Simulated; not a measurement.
# MgI2 (model cell, started as fluorite): following an unstable mode, part 2 of 2

Wanted: the energy along a soft mode of MgI2 (model cell, started as fluorite) and the structure at the end.

DFT PBEsol, scalar-relativistic, plane waves, PAW.

So far, highest frequency on the path or at a solved wavevector (cm⁻¹): step 2 (the dispersion) 200. Also lowest frequency on the path (cm⁻¹): step 2 -96.0.

The structure was built from a prototype and need not be the compound's stable phase.

## 6. Relaxation from the frozen mode

Starting from the lowest point found, all atoms and the cell are let go, so that strain and other modes of the same symmetry can join in.

input.yaml reads:

```yaml
crystal:
  lattice:
    - [0.0, -3.7074529804, -3.7074529804]
    - [0.0, 3.7074529804, -3.7074529804]
    - [7.4149059608, 0.0, 0.0]
  atoms:
    - { symbol: Mg, position: [0.5, 0.5, 0.5] }
    - { symbol: Mg, position: [0.0, 0.0, 0.0] }
    - { symbol: I, position: [0.0, 0.385564545, 0.75] }
    - { symbol: I, position: [0.5, 0.114435455, 0.25] }
    - { symbol: I, position: [0.0, 0.614435455, 0.25] }
    - { symbol: I, position: [0.5, -0.114435455, 0.75] }
kpoints:
  mp_grid: { grid: [6, 6, 4] }
hamiltonian:
  xc: pbesol
scf:
  occupations: { method: fixed }
output:
  forces: true
  stress: true
  eigenvalues: true
relax:
  adjacent_minimum: "off"
  f_tol: 0.002
  max_steps: 120
  cell: { stress_tol: 0.03 }
```

Run with:

```
> dft run input.yaml --threads 4 --pin off --max-ram 7168MiB --backend cpu --events-out ev --progress --plain --runs-dir out
```

Numbers of over 12 decimals in the logs are rounded to 6 here.

What it wrote:

```text
[...]
Crystal: 6 atoms, lattice volume = 203.839 Å³
Basis set: ecut = 420 eV, 4001 PW (Γ), exchange–correlation on 72×72×100 points (8 copies of the dense FFT grid, shifted against one another)
Bands: 53, of which v1, the nominal top of the filled ones, is band 44 counted from 1 (43 counted from 0)
Symmetry: 8 space group operations
[...]
k-points: 48 of 144
[...]
SCF iter   1: F=—  HF=-33557.622831 eV  |F-HF|=—  |Δ(HF+E_count)|=         —  Δρ=2.23e-3  dr2=8.83e-3  ethr=1.77e-3  ⟨swp⟩=5.1  Hψ=9060  notcnv=0  defer=327
[...]
SCF iter   7: F=-33557.620736 eV  HF=-33557.620736 eV  |F-HF|=1.59e-8  |Δ(HF+E_count)|=   3.97e-7  Δρ=1.81e-6  dr2=7.92e-9  ethr=1.14e-10  ⟨swp⟩=17.6  Hψ=15352  notcnv=0
SCF 1 converged in 7 iterations: F = -33557.620736 eV  dr2 = 7.92e-9
[...]
relax step   1: F+E_penalty+E_count = -33557.62073611 eV  Δ(F+E_penalty+E_count) = +0.000e0 eV  max|allowed force component| = 3.472e-1 eV/Å  Δτ_max = 0.0000 Å  P = +0.998 GPa  Ω = 203.839 Å³  (7 SCF iters, dr2 threshold 1.00e-7 eV, accepted)
Crystal: 6 atoms, lattice volume = 210.164 Å³
Basis set: ecut = 420 eV, 4081 PW (Γ), exchange–correlation on 72×72×100 points (8 copies of the dense FFT grid, shifted against one another)
[...]
iter 1 solved again at ethr=2.41e-5 eV; its pass at ethr=3.10e-3 eV (dr2=2.12e-2 eV) is discarded
[...]
SCF iter   6: F=-33557.997216 eV  HF=-33557.997215 eV  |F-HF|=1.56e-7  |Δ(HF+E_count)|=   2.50e-6  Δρ=8.38e-6  dr2=1.51e-7  ethr=6.82e-10  ⟨swp⟩=16.1  Hψ=14605  notcnv=0
SCF 2 converged in 6 iterations: F = -33557.997216 eV  dr2 = 1.51e-7
relax step   2: F+E_penalty+E_count = -33557.99721551 eV  Δ(F+E_penalty+E_count) = -3.765e-1 eV  max|allowed force component| = 1.164e-1 eV/Å  Δτ_max = 0.1182 Å  P = -0.467 GPa  Ω = 210.164 Å³  energy of the carried Pulay correction = -6.910e-4 eV  (6 SCF iters, dr2 threshold 6.00e-7 eV, accepted)
Crystal: 6 atoms, lattice volume = 211.287 Å³
Basis set: ecut = 420 eV, 4121 PW (Γ), exchange–correlation on 72×72×100 points (8 copies of the dense FFT grid, shifted against one another)
[...]
SCF iter   6: F=-33558.262253 eV  HF=-33558.262253 eV  |F-HF|=2.43e-8  |Δ(HF+E_count)|=   5.89e-7  Δρ=5.24e-6  dr2=7.95e-8  ethr=6.82e-10  ⟨swp⟩=15.6  Hψ=14898  notcnv=0
SCF 3 converged in 6 iterations: F = -33558.262253 eV  dr2 = 7.95e-8
relax step   3: F+E_penalty+E_count = -33558.26225288 eV  Δ(F+E_penalty+E_count) = -2.650e-1 eV  max|allowed force component| = 7.644e-2 eV/Å  Δτ_max = 0.1178 Å  P = -0.674 GPa  Ω = 211.287 Å³  energy of the carried Pulay correction = -8.114e-4 eV  (6 SCF iters, dr2 threshold 6.00e-7 eV, accepted)
[... from here on, the SCF cycles and remarks between the steps are left out ...]
relax step   4: F+E_penalty+E_count = -33558.57621258 eV  Δ(F+E_penalty+E_count) = -3.140e-1 eV  max|allowed force component| = 8.890e-2 eV/Å  Δτ_max = 0.0929 Å  P = -0.245 GPa  Ω = 206.075 Å³  energy of the carried Pulay correction = -2.467e-4 eV  (5 SCF iters, dr2 threshold 6.00e-7 eV, accepted)
relax step   5: F+E_penalty+E_count = -33558.83714735 eV  Δ(F+E_penalty+E_count) = -2.609e-1 eV  max|allowed force component| = 4.712e-2 eV/Å  Δτ_max = 0.0569 Å  P = -0.040 GPa  Ω = 201.470 Å³  energy of the carried Pulay correction = +2.643e-4 eV  (5 SCF iters, dr2 threshold 6.00e-7 eV, accepted)
relax step   6: F+E_penalty+E_count = -33558.98706163 eV  Δ(F+E_penalty+E_count) = -1.499e-1 eV  max|allowed force component| = 5.588e-2 eV/Å  Δτ_max = 0.0367 Å  P = -0.002 GPa  Ω = 198.535 Å³  energy of the carried Pulay correction = +5.961e-4 eV  (6 SCF iters, dr2 threshold 6.00e-7 eV, accepted)
relax step   7: F+E_penalty+E_count = -33558.94982058 eV  Δ(F+E_penalty+E_count) = +3.724e-2 eV  max|allowed force component| = 2.141e-1 eV/Å  Δτ_max = 0.0801 Å  P = -0.799 GPa  Ω = 198.364 Å³  energy of the carried Pulay correction = +6.156e-4 eV  (5 SCF iters, dr2 threshold 6.00e-7 eV, rejected (line search))
relax step   8: F+E_penalty+E_count = -33559.01681483 eV  Δ(F+E_penalty+E_count) = -2.975e-2 eV  max|allowed force component| = 2.883e-2 eV/Å  Δτ_max = 0.0172 Å  P = +0.357 GPa  Ω = 196.224 Å³  energy of the carried Pulay correction = +8.608e-4 eV  (10 SCF iters, accepted)
relax step   9: F+E_penalty+E_count = -33559.03483298 eV  Δ(F+E_penalty+E_count) = -1.802e-2 eV  max|allowed force component| = 3.667e-2 eV/Å  Δτ_max = 0.1000 Å  P = +0.013 GPa  Ω = 198.580 Å³  energy of the carried Pulay correction = +5.909e-4 eV  (5 SCF iters, dr2 threshold 6.00e-7 eV, accepted)
relax step  10: F+E_penalty+E_count = -33559.07507865 eV  Δ(F+E_penalty+E_count) = -4.025e-2 eV  max|allowed force component| = 7.109e-2 eV/Å  Δτ_max = 0.1466 Å  P = -0.040 GPa  Ω = 199.026 Å³  energy of the carried Pulay correction = +5.403e-4 eV  (7 SCF iters, dr2 threshold 8.40e-8 eV, accepted)
relax step  11: F+E_penalty+E_count = -33559.14717709 eV  Δ(F+E_penalty+E_count) = -7.210e-2 eV  max|allowed force component| = 5.488e-2 eV/Å  Δτ_max = 0.1964 Å  P = -0.277 GPa  Ω = 198.608 Å³  energy of the carried Pulay correction = +5.878e-4 eV  (6 SCF iters, dr2 threshold 3.16e-7 eV, accepted)
relax step  12: F+E_penalty+E_count = -33559.13105495 eV  Δ(F+E_penalty+E_count) = +1.612e-2 eV  max|allowed force component| = 9.407e-2 eV/Å  Δτ_max = 0.1925 Å  P = +0.154 GPa  Ω = 193.991 Å³  energy of the carried Pulay correction = +1.120e-3 eV  (6 SCF iters, dr2 threshold 3.81e-7 eV, rejected (line search))
relax step  13: F+E_penalty+E_count = -33559.14607285 eV  Δ(F+E_penalty+E_count) = +1.104e-3 eV  max|allowed force component| = 2.711e-2 eV/Å  Δτ_max = 0.0682 Å  P = -0.308 GPa  Ω = 198.341 Å³  energy of the carried Pulay correction = +6.182e-4 eV  (10 SCF iters, rejected (line search))
relax step  14: F+E_penalty+E_count = -33559.15948013 eV  Δ(F+E_penalty+E_count) = -1.230e-2 eV  max|allowed force component| = 4.465e-2 eV/Å  Δτ_max = 0.0453 Å  P = -0.073 GPa  Ω = 196.818 Å³  energy of the carried Pulay correction = +7.924e-4 eV  (9 SCF iters, accepted)
relax step  15: F+E_penalty+E_count = -33559.16349672 eV  Δ(F+E_penalty+E_count) = -4.017e-3 eV  max|allowed force component| = 1.945e-2 eV/Å  Δτ_max = 0.0467 Å  P = +0.052 GPa  Ω = 195.997 Å³  energy of the carried Pulay correction = +8.869e-4 eV  (5 SCF iters, dr2 threshold 1.25e-7 eV, accepted)
relax step  16: F+E_penalty+E_count = -33559.16286472 eV  Δ(F+E_penalty+E_count) = +6.320e-4 eV  max|allowed force component| = 2.705e-2 eV/Å  Δτ_max = 0.0167 Å  P = -0.113 GPa  Ω = 196.180 Å³  energy of the carried Pulay correction = +8.658e-4 eV  (5 SCF iters, dr2 threshold 4.54e-8 eV, rejected (line search))
relax step  17: F+E_penalty+E_count = -33559.16390343 eV  Δ(F+E_penalty+E_count) = -4.067e-4 eV  max|allowed force component| = 7.719e-3 eV/Å  Δτ_max = 0.0034 Å  P = +0.019 GPa  Ω = 195.907 Å³  energy of the carried Pulay correction = +8.973e-4 eV  (8 SCF iters, accepted)
relax step  18: F+E_penalty+E_count = -33559.16397507 eV  Δ(F+E_penalty+E_count) = -7.164e-5 eV  max|allowed force component| = 7.478e-4 eV/Å  Δτ_max = 0.0022 Å  P = +0.005 GPa  Ω = 195.950 Å³  energy of the carried Pulay correction = +8.924e-4 eV  (5 SCF iters, dr2 threshold 3.72e-9 eV, accepted)
relax step  19: F+E_penalty+E_count = -33559.21566314 eV  Δ(F+E_penalty+E_count) = -5.169e-2 eV  max|allowed force component| = 7.004e-4 eV/Å  Δτ_max = 0.0000 Å  P = +0.470 GPa  Ω = 195.950 Å³  stress off target by 1.30e0 GPa  SCF on the basis re-selected at this cell (its energy is not comparable with the rows above)  (8 SCF iters)
relax step  20: F+E_penalty+E_count = -33559.23729237 eV  Δ(F+E_penalty+E_count) = -2.163e-2 eV  max|allowed force component| = 4.462e-3 eV/Å  Δτ_max = 0.0060 Å  P = +0.497 GPa  Ω = 196.267 Å³  energy of the carried Pulay correction = -3.158e-5 eV  (5 SCF iters, dr2 threshold 6.00e-7 eV, accepted)
relax step  21: F+E_penalty+E_count = -33559.24611195 eV  Δ(F+E_penalty+E_count) = -8.820e-3 eV  max|allowed force component| = 5.542e-4 eV/Å  Δτ_max = 0.0137 Å  P = +0.073 GPa  Ω = 199.449 Å³  energy of the carried Pulay correction = -3.981e-4 eV  (5 SCF iters, dr2 threshold 6.00e-7 eV, accepted)
relax step  22: F+E_penalty+E_count = -33559.24629353 eV  Δ(F+E_penalty+E_count) = -1.816e-4 eV  max|allowed force component| = 6.973e-4 eV/Å  Δτ_max = 0.0029 Å  P = +0.003 GPa  Ω = 200.025 Å³  energy of the carried Pulay correction = -4.638e-4 eV  (5 SCF iters, dr2 threshold 3.16e-8 eV, accepted)
Basis set: ecut = 420 eV, 3887 PW (Γ), exchange–correlation on 60×90×96 points (8 copies of the dense FFT grid, shifted against one another)
[...]
SCF iter   7: F=-33559.246663 eV  HF=-33559.246663 eV  |F-HF|=0.00e0  |Δ(HF+E_count)|=  2.91e-10  Δρ=4.63e-8  dr2=4.86e-12  ethr=1.00e-12  ⟨swp⟩=19.8  Hψ=18274  notcnv=0
SCF 23 converged in 7 iterations: F = -33559.246663 eV  dr2 = 4.86e-12
relax step  23: F+E_penalty+E_count = -33559.24666346 eV  Δ(F+E_penalty+E_count) = -3.699e-4 eV  max|allowed force component| = 6.951e-4 eV/Å  Δτ_max = 0.0000 Å  P = +0.001 GPa  Ω = 200.025 Å³  stress off target by 2.75e-3 GPa  SCF on the basis re-selected at this cell (its energy is not comparable with the rows above)  (7 SCF iters)
[...]
SCF converged after 7 iterations
Free energy (F): -33559.246663 eV
[...]
Internal energy: -33559.246663 eV  (E = F + TS)
E sigma→0 (E₀):  -33559.246663 eV
Fermi energy:    5.302014 eV
[...]
--- Forces (eV/Å), atoms counted from 1 ---
  atom   1  Mg     0.00000000     0.00000000     0.00000000
  atom   2  Mg     0.00000000     0.00000000    -0.00000000
  atom   3  I      0.00069512    -0.00000540     0.00000540
  atom   4  I      0.00069512     0.00000540    -0.00000540
  atom   5  I     -0.00069512     0.00000540    -0.00000540
  atom   6  I     -0.00069512    -0.00000540     0.00000540
  max |Σ_I F_I| component: 6.51e-19 eV/Å
--- Stress (GPa, compression-positive) ---
       -0.001770      -0.000000       0.000000
       -0.000000       0.002607       0.000143
        0.000000       0.000143       0.002607
  P = ⅓ Tr σ = 0.0011 GPa (0.011 kbar)
--- Band table (eV; the first three rows and the last of 48) ---
  k-point 0: bands = [... 40 lower, 4.7621, 5.0181, 5.2872, 5.3020, 7.8649, 9.0122, 9.7117, 10.1440, ... 5 higher]
  k-point 1: bands = [... 40 lower, 4.6027, 4.7324, 4.8052, 5.2128, 8.5199, 9.2016, 10.2040, 10.2928, ... 5 higher]
  k-point 2: bands = [... 40 lower, 4.7161, 4.7161, 4.9304, 4.9304, 9.4138, 9.4138, 10.2132, 10.2132, ... 5 higher]
  k-point 47: bands = [... 40 lower, 4.5027, 4.5027, 4.7324, 4.7324, 8.3669, 8.3669, 10.4487, 10.4487, ... 5 higher]
--- Relaxed structure (21 steps of the walk, 17 accepted, 2 SCFs on fresh bases) ---
  F+E_penalty+E_count = -33559.24666346 eV   max|allowed force component| = 6.951e-4 eV/Å   (the final SCF, on the basis selected at the relaxed cell)
  cell:  # Å, volume = 200.0249 Å³
    - [0, -2.975241, -2.975241]
    - [0, 4.712746, -4.712746]
    - [7.132763, 0, 0]
  atoms:
    - { symbol: Mg, position: [0.5, 0.500000, 0.5] }
    - { symbol: Mg, position: [5.239524014571002e-19, 5.434483047671319e-19, 1.5353023856649904e-18] }
    - { symbol: I, position: [0.0, 0.261475, 0.658117] }
    - { symbol: I, position: [0.5, 0.238525, 0.158117] }
    - { symbol: I, position: [0.0, 0.738525, 0.341883] }
    - { symbol: I, position: [0.5, -0.238525, 0.841883] }
```

Wall time 2 min (4 threads of Intel Xeon Platinum 8488C (Sapphire Rapids), shared host); peak memory 0.85 GiB.

Relaxation path (22 of 23):

| step | energy less that of the first step (eV) | largest force component (eV/Å) | pressure (GPa) | volume (Å³) |
| --- | --- | --- | --- | --- |
| 1 | 0.0000 | 0.3472 | 1.00 | 203.84 |
| 2 | -0.3765 | 0.1164 | -0.47 | 210.16 |
| 3 | -0.6415 | 0.0764 | -0.67 | 211.29 |
| 4 | -0.9555 | 0.0889 | -0.24 | 206.07 |
| 5 | -1.2164 | 0.0471 | -0.04 | 201.47 |
| 6 | -1.3663 | 0.0559 | 0.00 | 198.54 |
| 7 | -1.3291 | 0.2141 | -0.80 | 198.36 |
| 8 | -1.3961 | 0.0288 | 0.36 | 196.22 |
| 9 | -1.4141 | 0.0367 | 0.01 | 198.58 |
| 10 | -1.4543 | 0.0711 | -0.04 | 199.03 |
| 11 | -1.5264 | 0.0549 | -0.28 | 198.61 |
| 13 | -1.5253 | 0.0271 | -0.31 | 198.34 |
| 14 | -1.5387 | 0.0447 | -0.07 | 196.82 |
| 15 | -1.5428 | 0.0195 | 0.05 | 196.00 |
| 16 | -1.5421 | 0.0271 | -0.11 | 196.18 |
| 17 | -1.5432 | 0.0077 | 0.02 | 195.91 |
| 18 | -1.5432 | 0.0007 | 0.00 | 195.95 |
| 19* | -1.5949 | 0.0007 | 0.47 | 195.95 |
| 20 | -1.6166 | 0.0045 | 0.50 | 196.27 |
| 21 | -1.6254 | 0.0006 | 0.07 | 199.45 |
| 22 | -1.6256 | 0.0007 | 0.00 | 200.02 |
| 23* | -1.6259 | 0.0007 | 0.00 | 200.02 |

Relaxation steps marked * repeat the geometry before them on a plane-wave basis chosen anew for their cell, so energy and pressure can jump there. Other such steps can lie between the rows shown. Relaxation steps 7, 12, 13, 16 were tried and not accepted.

Forces are held to the 8 operations that the run works with; a distortion that breaks them can't arise in this run.

| cell as run | before | after | change |
| --- | --- | --- | --- |
| a (Å) | 5.243 | 4.208 | -19.7 % |
| b (Å) | 5.243 | 6.665 | +27.1 % |
| c (Å) | 7.415 | 7.133 | -3.8 % |
| volume (Å³/atom) | 33.97 | 33.34 | -1.9 % |

The atoms that moved most (Å, as changes of fractional coordinates times the final cell):

| atom | dx | dy | dz | length |
| --- | --- | --- | --- | --- |
| I6 | 0.655 | -0.585 | 0.585 | 1.055 |
| I3 | -0.655 | -0.585 | 0.585 | 1.055 |
| I5 | 0.655 | 0.585 | -0.585 | 1.055 |
| I4 | -0.655 | 0.585 | -0.585 | 1.055 |

Final coordinates:

```xyz
6
Lattice="0.0000 -2.9752 -2.9752 0.0000 4.7127 -4.7127 7.1328 0.0000 0.0000" Properties=species:S:1:pos:R:3 pbc="T T T"
Mg    3.5664    0.8688   -3.8440
Mg    0.0000    0.0000    0.0000
I     4.6942    1.2323   -1.2323
I     1.1278   -0.3635   -2.6117
I     2.4386    3.4805   -3.4805
I     6.0050   -2.6117   -0.3635
```

This step gave:

```
pressure          : 0.001148 GPa
gap on the k-mesh : 2.563 eV
volume per atom   : 33.34 Å³
```

The distorted start has space group Pnnm; the relaxation ends in Pnnm.

## 7. The new phase in its own primitive cell

The relaxed structure is symmetrised, reduced to its primitive cell and relaxed tightly, as its phonons need.

input.yaml reads:

```yaml
crystal:
  lattice:
    - [6.6648291104, 0.0, 0.0]
    - [0.0, 7.1327625751, 0.0]
    - [0.0, 0.0, 4.2076264597]
  atoms:
    - { symbol: Mg, position: [0.5, 0.5, 0.5] }
    - { symbol: Mg, position: [0.0, 0.0, 0.0] }
    - { symbol: I, position: [0.2614746349, 0.6581169559, 0.0] }
    - { symbol: I, position: [0.2385253651, 0.1581169559, 0.5] }
    - { symbol: I, position: [0.7385253651, 0.3418830441, 0.0] }
    - { symbol: I, position: [0.7614746349, 0.8418830441, 0.5] }
kpoints:
  mp_grid: { grid: [4, 4, 6] }
hamiltonian:
  xc: pbesol
scf:
  occupations: { method: fixed }
output:
  forces: true
  stress: true
  eigenvalues: true
relax:
  adjacent_minimum: "off"
  f_tol: 0.001
  max_steps: 60
  cell: { stress_tol: 0.01 }
```

What it wrote:

```text
[...]
Crystal: 6 atoms, lattice volume = 200.025 Å³
Basis set: ecut = 420 eV, 3887 PW (Γ), exchange–correlation on 90×96×60 points (8 copies of the dense FFT grid, shifted against one another)
Bands: 53, of which v1, the nominal top of the filled ones, is band 44 counted from 1 (43 counted from 0)
Symmetry: 8 space group operations
[...]
k-points: 36 of 96
[...]
cell:  # Å, volume = 200.0249 Å³
    - [6.6648291104, 0.0, 0.0]
    - [0.0, 7.1327625751, 0.0]
    - [0.0, 0.0, 4.2076264597]
  atoms:
    - { symbol: Mg, position: [0.5, 0.500000, 0.5] }
    - { symbol: Mg, position: [0.0, 0.0, 0.0] }
    - { symbol: I, position: [0.2614746349, 0.658117, 0.0] }
    - { symbol: I, position: [0.2385253651, 0.1581169559, 0.5] }
    - { symbol: I, position: [0.7385253651, 0.341883, 0.0] }
    - { symbol: I, position: [0.7614746349, 0.841883, 0.5] }
[key lines of the parts left out:]
SCF converged after 6 iterations
Free energy (F): -33559.246639 eV
Fermi energy:    5.302033 eV
P = ⅓ Tr σ = 0.0009 GPa (0.009 kbar)
```

Elapsed: 8 s, on 4 threads; peak memory 0.76 GiB; 30 s of CPU time.

Little changed from the start: no atom moved by 0.005 Å and no cell edge by 0.1 %.

This step gave:

```yaml
pressure: 8.69e-4 GPa
direct_gap_on_mesh: 2.563 eV
```

The largest force component left is 0.73 meV/Å and the pressure is 0.001 GPa, within the tolerances set. The cell now holds 33.34 Å³/atom.

## 8. Summary of results

```json
{"unstable mode of the parent": "q = (0, -0.5, -0.5), 62i cm⁻¹", "depth at the lowest point sampled": "78.1 meV/atom", "largest atomic shift at that point": "0.6 Å", "space group reached (within 0.01 Å)": "Pnnm", "energy gained over the parent (first relaxation, on the mesh of the frozen mode)": "349 meV/atom", "volume per atom, phase reached": "33.3 Å³", "gap on the k-mesh, phase reached": "2.56 eV"}
```

In words: Along this mode the structure falls into Pnnm, 349 meV/atom below the parent. At the parent's cell the well is 78.13 meV/atom deep on the steps tried, with its lowest point at a shift of 0.6 Å. That is the last step tried, so the steps alone don't bracket the bottom of the well. Relaxing atoms and cell changes the gain by +270.99 meV/atom against the lowest step (energies at zero smearing). Most of the total comes from this relaxation. The modes of the phase reached were not computed on this path. Of the 4 patterns followed to their end from this parent, this one reaches the lowest energy. Each path keeps the symmetry of its pattern, so a lower phase may lie along a pattern not tried. The program warns that the interpolation holds no quadrupole term, so branches close to Γ can be off in this crystal. Spin-orbit coupling is left out, which can matter for the heavy elements here. The starting cell was built on a prototype and not taken from a measurement, so the phase need not exist.

[Logs are printed without paths, hosts, clocks, repeated set-up lines and the standing remarks that a program may print on its own settings, such as how far it seeks lower states.]

[Hosts, paths, dates, database ids (printed as entryN), source tags and the programs' standing remarks are cut or masked in the printed files.]
